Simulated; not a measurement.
## The honeycomb GaP monolayer under a gate

Wanted: Fermi level and gate voltage of the honeycomb GaP monolayer as it is charged.

Program: an electronic-structure code. Level of theory: plane-wave DFT, PBE-D3(BJ), built-in PAW, in the first sound run; inputs show where later runs differ. Results are calculated unless marked as measured.

### 1. The starting structure

The cell holds 2 atoms: 1 P and 1 Ga. Cell: a = 3.900 Å, b = 3.900 Å, c = 31.800 Å, α = 90.0°, β = 90.0°, γ = 120.0°. Vacuum lies along c.

### 2. Relaxation

The starting cell is a guess, so the in-plane lattice and the atoms are relaxed first, with the slab cut off from its images along the normal.

Contents of input.yaml:

```yaml
crystal:
  lattice:
    - [3.9, 0.0, 0.0]
    - [-1.95, 3.3774990748, 0.0]
    - [0.0, 0.0, 31.7999999994]
  atoms:
    - { symbol: P, position: [0.6666666667, 0.3333333333, 0.4937106918] }
    - { symbol: Ga, position: [0.3333333333, 0.6666666667, 0.5062893082] }
  periodic: [true, true, false]
kpoints:
  mp_grid: { grid: [12, 12, 1] }
hamiltonian:
  xc: pbe
  dispersion: d3bj
scf:
  occupations: { method: fermi_dirac, width: 0.05 }
  convergence: { dr2_threshold: 1.0e-09 }
relax:
  f_tol: 0.004
  max_steps: 90
  cell: {}
output:
  write_potential: true
  write_density: true
  volumetric_format: npy
```

Run with:

```bash
$ dft run input.yaml --threads 4 --pin off --max-ram 16384MiB --backend cpu --events-out ev --progress --plain --runs-dir out
```

Numbers of over 12 decimals in the logs are rounded to 6 here.

What it wrote:

```text
Warning: relax.cell: scf.convergence.dr2_threshold = 1e-9 eV is looser than the 1.8491124255e-10 eV advised for a relaxation that steers and ends on the stress (1e-10 eV for each atom of the cell: 2, times the square of relax.cell.stress_2d_tol = 0.05 N/m over 10.4 Å (the atoms' height at the walk's start and 5 Å past either face), 4.808e-2 GPa, over a crystal's default 0.05). What an SCF threshold leaves in a stress goes as its square root, and in the free energy as the threshold itself, and one threshold admits the most on a small cell: [figures from the program's tests cut] Set scf.convergence.dr2_threshold to 1.8491124255e-10 eV or tighter. [rest of the remark cut]
Engine: dft, aarch64-unknown-linux-gnu
Pseudopotentials: kind: paw
Pseudopotential: P, paw, valence charge 5, recommended cutoff 420 eV (normal), P.paw
Pseudopotential: Ga, paw, valence charge 13, recommended cutoff 420 eV (normal), Ga.paw
Functional definition: PBE
  parameter kappa = 0.804
  parameter beta = 0.066725
  exchange = pbe_x(kappa = kappa, mu = beta*pi^2/3)
  correlation = pbe_c(beta = beta)
Crystal: 2 atoms, lattice volume = 418.877 Å³
Basis set: ecut = 420 eV, 8267 PW (Γ), exchange–correlation on 54×54×432 points (8 copies of the dense FFT grid, shifted against one another)
Bands: 13, of which v1, the nominal top of the filled ones, is band 9 counted from 1 (8 counted from 0)
Symmetry: 6 space group operations
Space group: P3m1 (ITA 156), of the structure as read, at distance tolerance 7.5e-5 Å
k-points: 19 of 144 (time reversal used)
Non-local potential: P, projectors of the file, l = 0: 2, l = 1: 2, l = 2: 2
Non-local potential: Ga, projectors of the file, l = 0: 2, l = 1: 2, l = 2: 3, l = 3: 1
PAW form: soft (Blöchl's): semilocal exchange-correlation on the pseudo side does not see the compensation charge
PAW one-centre angular grid: P, 110 points (default); XC on 64 Gauss nodes
PAW one-centre angular grid: Ga, 590 points (default); XC on 64 Gauss nodes
Initial density: superposition of atomic densities (neutral atoms: chi_scale 0, normalization atom), corrected by the library's trained network
Initial wavefunctions: pseudopotential atomic-orbital guess
Functional: x = pbe(κ = 0.804, μ = 0.219515), c = pbe(β = 0.066725)
SCF iter   1: F=—  HF=-4538.945216 eV  |F-HF|=—  |Δ(HF+E_count)|=         —  Δρ=1.20e-3  dr2=9.61e-3  ethr=1.77e-3  ⟨swp⟩=10.8  Hψ=2237  notcnv=0
preconditioner: auto → none  [insulator: Δε(μ)=1.603 eV  Ē_g=14.627 eV  σ=0.050 eV  W_gap=1.00  n_scr=16 (ndim 8)  ℏωp=7.7 eV  f_vac=0.839  D(μ)=0.00/eV (n_scr^D=0)  ε∞_Penn≈1.3]
SCF iter   2: F=—  HF=-4538.945193 eV  |F-HF|=—  |Δ(HF+E_count)|=   2.25e-5  Δρ=5.46e-4  dr2=3.69e-3  ethr=5.34e-5  ⟨swp⟩=3.7  Hψ=739  notcnv=0
SCF iter   3: F=—  HF=-4538.945373 eV  |F-HF|=—  |Δ(HF+E_count)|=   1.80e-4  Δρ=3.27e-4  dr2=2.28e-3  ethr=2.05e-5  ⟨swp⟩=3.8  Hψ=567  notcnv=0
SCF iter   4: F=—  HF=-4538.945228 eV  |F-HF|=—  |Δ(HF+E_count)|=   1.45e-4  Δρ=1.20e-4  dr2=9.10e-5  ethr=1.27e-5  ⟨swp⟩=2.4  Hψ=383  notcnv=0
SCF iter   5: F=—  HF=-4538.945316 eV  |F-HF|=—  |Δ(HF+E_count)|=   8.79e-5  Δρ=5.08e-5  dr2=1.01e-5  ethr=5.06e-7  ⟨swp⟩=3.4  Hψ=604  notcnv=0
SCF iter   6: F=—  HF=-4538.945338 eV  |F-HF|=—  |Δ(HF+E_count)|=   2.23e-5  Δρ=1.13e-5  dr2=3.50e-7  ethr=5.61e-8  ⟨swp⟩=3.3  Hψ=502  notcnv=0
SCF iter   7: F=—  HF=-4538.945359 eV  |F-HF|=—  |Δ(HF+E_count)|=   2.07e-5  Δρ=2.97e-6  dr2=2.33e-8  ethr=1.94e-9  ⟨swp⟩=2.9  Hψ=547  notcnv=0
SCF iter   8: F=—  HF=-4538.945359 eV  |F-HF|=—  |Δ(HF+E_count)|=   1.10e-7  Δρ=9.80e-7  dr2=3.49e-9  ethr=1.29e-10  ⟨swp⟩=2.8  Hψ=514  notcnv=0
SCF iter   9: F=-4538.945359 eV  HF=-4538.945359 eV  |F-HF|=9.67e-10  |Δ(HF+E_count)|=   5.82e-9  Δρ=1.72e-7  dr2=1.19e-10  ethr=5.56e-12  ⟨swp⟩=11.1  Hψ=1715  notcnv=0
SCF 1 converged in 9 iterations: F = -4538.945359 eV  dr2 = 1.19e-10
  greatest PAW one-centre occupation: 0.995 electrons in one spin orbital (limit 2), on the Ga atom at site 1 (counted from 0), in its partial waves of l = 2
relax step   1: F+E_penalty+E_count = -4538.94535932 eV  Δ(F+E_penalty+E_count) = +0.000e0 eV  max|allowed force component| = 3.139e-2 eV/Å  Δτ_max = 0.0000 Å  P = -0.473 N/m  Ω = 418.877 Å³  fix = [c, alpha, beta]  reactions: c +0.000 N/m  (9 SCF iters, accepted)
Crystal: 2 atoms, lattice volume = 416.777 Å³
Basis set: ecut = 420 eV, 8207 PW (Γ), exchange–correlation on 54×54×432 points (8 copies of the dense FFT grid, shifted against one another)
Initial density: handed on by an earlier stage of this run
Initial wavefunctions: those handed on with the density
iter 1 solved again at ethr=7.02e-7 eV; its pass at ethr=3.10e-3 eV (dr2=1.26e-4 eV) is discarded
SCF iter   1: F=—  HF=-4538.946881 eV  |F-HF|=—  |Δ(HF+E_count)|=         —  Δρ=1.37e-4  dr2=1.52e-4  ethr=7.02e-7  ⟨swp⟩=3.5  Hψ=1947  notcnv=0
preconditioner: auto → none  [insulator: Δε(μ)=1.706 eV  Ē_g=14.651 eV  σ=0.050 eV  W_gap=1.00  n_scr=16 (ndim 8)  ℏωp=7.7 eV  f_vac=0.837  D(μ)=0.00/eV (n_scr^D=0)  ε∞_Penn≈1.3]
SCF iter   2: F=—  HF=-4538.946836 eV  |F-HF|=—  |Δ(HF+E_count)|=   4.42e-5  Δρ=6.17e-5  dr2=4.38e-5  ethr=7.02e-7  ⟨swp⟩=3.1  Hψ=442  notcnv=0
SCF iter   3: F=—  HF=-4538.946839 eV  |F-HF|=—  |Δ(HF+E_count)|=   2.39e-6  Δρ=3.40e-5  dr2=2.63e-5  ethr=2.43e-7  ⟨swp⟩=2.8  Hψ=373  notcnv=0
SCF iter   4: F=—  HF=-4538.946835 eV  |F-HF|=—  |Δ(HF+E_count)|=   3.62e-6  Δρ=1.36e-5  dr2=7.11e-7  ethr=1.46e-7  ⟨swp⟩=2.0  Hψ=303  notcnv=0
SCF iter   5: F=—  HF=-4538.946854 eV  |F-HF|=—  |Δ(HF+E_count)|=   1.85e-5  Δρ=3.69e-6  dr2=4.92e-8  ethr=3.95e-9  ⟨swp⟩=3.1  Hψ=495  notcnv=0
SCF iter   6: F=—  HF=-4538.946854 eV  |F-HF|=—  |Δ(HF+E_count)|=   1.53e-8  Δρ=1.14e-6  dr2=4.40e-9  ethr=2.74e-10  ⟨swp⟩=2.6  Hψ=465  notcnv=0
SCF iter   7: F=-4538.946854 eV  HF=-4538.946854 eV  |F-HF|=2.30e-10  |Δ(HF+E_count)|=   3.87e-9  Δρ=2.25e-7  dr2=1.91e-10  ethr=5.56e-12  ⟨swp⟩=11.2  Hψ=1778  notcnv=0
SCF 2 converged in 7 iterations: F = -4538.946854 eV  dr2 = 1.91e-10
relax step   2: F+E_penalty+E_count = -4538.94685377 eV  Δ(F+E_penalty+E_count) = -1.494e-3 eV  max|allowed force component| = 2.073e-2 eV/Å  Δτ_max = 0.0006 Å  P = -0.242 N/m  Ω = 416.777 Å³  energy of the carried Pulay correction = +4.905e-5 eV  fix = [c, alpha, beta]  reactions: c -0.000 N/m  (7 SCF iters, accepted)
Crystal: 2 atoms, lattice volume = 414.686 Å³
Basis set: ecut = 420 eV, 8159 PW (Γ), exchange–correlation on 54×54×432 points (8 copies of the dense FFT grid, shifted against one another)
iter 1 solved again at ethr=7.01e-7 eV; its pass at ethr=3.10e-3 eV (dr2=1.26e-4 eV) is discarded
SCF iter   1: F=—  HF=-4538.947440 eV  |F-HF|=—  |Δ(HF+E_count)|=         —  Δρ=1.42e-4  dr2=1.52e-4  ethr=7.01e-7  ⟨swp⟩=3.7  Hψ=1978  notcnv=0
preconditioner: auto → none  [insulator: Δε(μ)=1.765 eV  Ē_g=14.669 eV  σ=0.050 eV  W_gap=1.00  n_scr=16 (ndim 8)  ℏωp=7.7 eV  f_vac=0.838  D(μ)=0.00/eV (n_scr^D=0)  ε∞_Penn≈1.3]
SCF iter   2: F=—  HF=-4538.947393 eV  |F-HF|=—  |Δ(HF+E_count)|=   4.68e-5  Δρ=5.77e-5  dr2=3.03e-5  ethr=7.01e-7  ⟨swp⟩=2.9  Hψ=433  notcnv=0
SCF iter   3: F=—  HF=-4538.947398 eV  |F-HF|=—  |Δ(HF+E_count)|=   5.70e-6  Δρ=3.19e-5  dr2=2.18e-5  ethr=1.68e-7  ⟨swp⟩=2.7  Hψ=377  notcnv=0
SCF iter   4: F=—  HF=-4538.947394 eV  |F-HF|=—  |Δ(HF+E_count)|=   4.87e-6  Δρ=1.43e-5  dr2=9.03e-7  ethr=1.21e-7  ⟨swp⟩=2.1  Hψ=302  notcnv=0
SCF iter   5: F=—  HF=-4538.947414 eV  |F-HF|=—  |Δ(HF+E_count)|=   2.03e-5  Δρ=3.84e-6  dr2=4.49e-8  ethr=5.02e-9  ⟨swp⟩=2.8  Hψ=466  notcnv=0
SCF iter   6: F=—  HF=-4538.947414 eV  |F-HF|=—  |Δ(HF+E_count)|=   2.36e-8  Δρ=1.01e-6  dr2=3.43e-9  ethr=2.49e-10  ⟨swp⟩=2.7  Hψ=467  notcnv=0
SCF iter   7: F=-4538.947414 eV  HF=-4538.947414 eV  |F-HF|=2.52e-10  |Δ(HF+E_count)|=   3.29e-9  Δρ=2.56e-7  dr2=2.22e-10  ethr=5.56e-12  ⟨swp⟩=11.1  Hψ=1735  notcnv=0
SCF 3 converged in 7 iterations: F = -4538.947414 eV  dr2 = 2.22e-10
relax step   3: F+E_penalty+E_count = -4538.94741396 eV  Δ(F+E_penalty+E_count) = -5.602e-4 eV  max|allowed force component| = 5.323e-3 eV/Å  Δτ_max = 0.0009 Å  P = +0.005 N/m  Ω = 414.686 Å³  energy of the carried Pulay correction = +9.814e-5 eV  fix = [c, alpha, beta]  reactions: c +0.000 N/m  (7 SCF iters, accepted)
[...]
relax step   4: F+E_penalty+E_count = -4538.94741995 eV  Δ(F+E_penalty+E_count) = -5.989e-6 eV  max|allowed force component| = 3.450e-3 eV/Å  Δτ_max = 0.0008 Å  P = +0.001 N/m  Ω = 414.762 Å³  energy of the carried Pulay correction = +9.635e-5 eV  fix = [c, alpha, beta]  reactions: c +0.000 N/m  (6 SCF iters, accepted)
Initial wavefunctions: pseudopotential atomic-orbital guess (no wavefunctions were taken with the density)
iter 1 solved again at ethr=7.58e-7 eV; its pass at ethr=3.10e-3 eV (dr2=1.36e-4 eV) is discarded
SCF iter   1: F=—  HF=-4538.947296 eV  |F-HF|=—  |Δ(HF+E_count)|=         —  Δρ=4.02e-6  dr2=1.89e-8  ethr=7.58e-7  ⟨swp⟩=4.1  Hψ=3135  notcnv=0
eigensolver tolerance schedule: the retry pair's looser diagonalisation over-reported the residual by 7229.00 of it (diagonalisation noise at an unbounded share of the residual, at the tolerance the schedule requests for it); recorded, not acted on — ethr = c·dr2/N_el stays at c = 1.0e-1
preconditioner: auto → none  [insulator: Δε(μ)=1.763 eV  Ē_g=14.667 eV  σ=0.050 eV  W_gap=1.00  n_scr=16 (ndim 8)  ℏωp=7.7 eV  f_vac=0.838  D(μ)=0.00/eV (n_scr^D=0)  ε∞_Penn≈1.3]
SCF iter   2: F=—  HF=-4538.947325 eV  |F-HF|=—  |Δ(HF+E_count)|=   2.91e-5  Δρ=2.58e-6  dr2=1.00e-8  ethr=1.05e-10  ⟨swp⟩=4.9  Hψ=783  notcnv=0
SCF iter   3: F=—  HF=-4538.947325 eV  |F-HF|=—  |Δ(HF+E_count)|=   9.84e-9  Δρ=7.18e-7  dr2=1.07e-8  ethr=5.57e-11  ⟨swp⟩=3.1  Hψ=458  notcnv=0
SCF iter   4: F=—  HF=-4538.947325 eV  |F-HF|=—  |Δ(HF+E_count)|=   1.23e-9  Δρ=4.18e-7  dr2=3.62e-9  ethr=5.57e-11  ⟨swp⟩=3.2  Hψ=449  notcnv=0
SCF iter   5: F=-4538.947325 eV  HF=-4538.947325 eV  |F-HF|=1.10e-10  |Δ(HF+E_count)|=  5.76e-10  Δρ=1.46e-7  dr2=1.79e-10  ethr=5.56e-12  ⟨swp⟩=13.9  Hψ=2471  notcnv=0
SCF 5 converged in 5 iterations: F = -4538.947325 eV  dr2 = 1.79e-10
relax step   5: F+E_penalty+E_count = -4538.94732519 eV  Δ(F+E_penalty+E_count) = +9.476e-5 eV  max|allowed force component| = 3.438e-3 eV/Å  Δτ_max = 0.0000 Å  P = +0.001 N/m  Ω = 414.762 Å³  fix = [c, alpha, beta]  reactions: c +0.000 N/m  stress off target by 9.80e-4 N/m on what of the cell is left free  SCF on the basis re-selected at this cell (its energy is not comparable with the rows above)  (5 SCF iters)
basis re-selected at this cell: Δ(F+E_penalty+E_count) = +9.476e-5 eV, ΔP = -0.000 N/m vs the last step (what re-selecting the basis moved, of the pressure what is left beyond the Pulay correction that the steps carried, after the strain that the cell walked since its last selection, with what the two solves' SCF thresholds leave and, on support functions, any second-order correction that the steps lacked; it is no m [...]
SCF converged after 5 iterations
Free energy (F): -4538.947325 eV
Harris-Foulkes:  -4538.947325 eV  (|F-HF|=1.10e-10)
Internal energy: -4538.947325 eV  (E = F + TS)
E sigma→0 (E₀):  -4538.947325 eV
Fermi energy:    -4.429666 eV
--- Per-component energies (eV) ---
  E_band       = -275.011079
  E_kinetic    = 184.167664
  E_local      = -18638.487052  (includes V_loc(G=0)·N_el)
  E_nonlocal   = 457.978303
  E_hartree    = 9127.733067
  E_xc         = -129.553475
  E_vxc        = -117.194538  (∫ρ·V_xc dr)
  E_paw        = -2557.159206  (= ΣΔE_a)
  E_vpaw       = -416.941793  (= ΣTr[D̂ρ^β])
  E_aug_tail   = -0.000112  (compensation charges beyond the density's cutoff)
  E_ewald      = 7016.631825
  E_disp       = -0.258339  (pairwise vdW)
  E_smearing   = -0.000000  (= −TS)
  E_closure    = 0.000000  (closes the sum)
  Σ components = -4538.947325   (vs F -4538.947325, Δ=0.00e0)
--- Forces (eV/Å), atoms counted from 1 ---
  atom   1  P      0.00000000    -0.00000000     0.00343523
  atom   2  Ga    -0.00000000     0.00000000    -0.00344031
  max |Σ_I F_I| component: 5.09e-6 eV/Å
--- 2D stress c σ (N/m, compression-positive) ---
        0.000980      -0.000000      -0.000000
       -0.000000       0.000980       0.000000
       -0.000000       0.000000       0.000000
  P = ½ c Tr σ = 0.0010 N/m
--- Band table (eV; the first three rows and the last of 19) ---
  k-point 0: bands = [... 5 lower, -16.3621, -7.6381, -5.7666, -5.7666, -3.5748, -1.5607, -0.4575, -0.4575]
  k-point 1: bands = [... 5 lower, -16.2904, -7.6054, -6.4449, -5.9068, -3.0030, -1.4729, -0.5171, -0.1945]
  k-point 2: bands = [... 5 lower, -16.0781, -7.9881, -7.1006, -6.2417, -2.4543, -1.3699, -0.1900, 0.0930]
  k-point 18: bands = [... 5 lower, -14.2926, -11.5221, -8.9340, -5.3375, -3.1534, 0.4045, 0.9199, 2.3651]
  the weakly bound empty levels are not read free of the cell's end (no_gap_told)
--- Relaxed structure (4 steps of the walk, 4 accepted, 1 SCFs on fresh bases) ---
  F+E_penalty+E_count = -4538.94732519 eV   max|allowed force component| = 3.438e-3 eV/Å   (the final SCF, on the basis selected at the relaxed cell)
  cell:  # Å, volume = 414.7620 Å³
    - [3.880794, 0.0, 0]
    - [-1.940397, 3.360866, 0]
    - [0, 0, 31.7999999994]
  atoms:
    - { symbol: P, position: [0.666667, 0.333333, 0.493746] }
    - { symbol: Ga, position: [0.333333, 0.666667, 0.506254] }
```

Elapsed: 13 s, on 4 threads of Arm Neoverse V1, shared host; peak memory 0.64 GiB.

Relaxation path:

```
step  energy less that of the first step (eV)  largest force component (eV/Å)  volume (Å³)
   1                                   0.0000                          0.0314       418.88
   2                                  -0.0015                          0.0207       416.78
   3                                  -0.0021                          0.0053       414.69
   4                                  -0.0021                          0.0034       414.76
  5*                                  -0.0020                          0.0034       414.76
```

Relaxation steps marked * repeat the geometry before them on a plane-wave basis chosen anew for their cell, so energy and pressure can jump there.

The run keeps the 6 symmetry operations that it works with, so distortions that break them were not tested.

```
cell as run  before  after  change
      a (Å)   3.900  3.881  -0.5 %
      b (Å)   3.900  3.881  -0.5 %
```

The relaxed structure:

```xyz
2
Lattice="3.8808 0.0000 0.0000 -1.9404 3.3609 0.0000 0.0000 0.0000 31.8000" Properties=species:S:1:pos:R:3
P     1.9404    1.1203   15.7011
Ga    0.0000    2.2406   16.0989
```

The lattice constant a goes from 3.900 to 3.881 Å.

[end of part 1 of 5]

[Logs are printed without paths, hosts, clocks, repeated set-up lines and the standing remarks that a program may print on its own settings, such as how far it seeks lower states.]

[Hosts, paths, dates, database ids (printed as entryN), source tags and the programs' standing remarks are cut or masked in the printed files.]

[Maps of the electrostatic potential energy from the program leave out the sawtooth potential of an applied field or a dipole correction, so their vacuum need not be flat; planar profiles and work functions include it.]
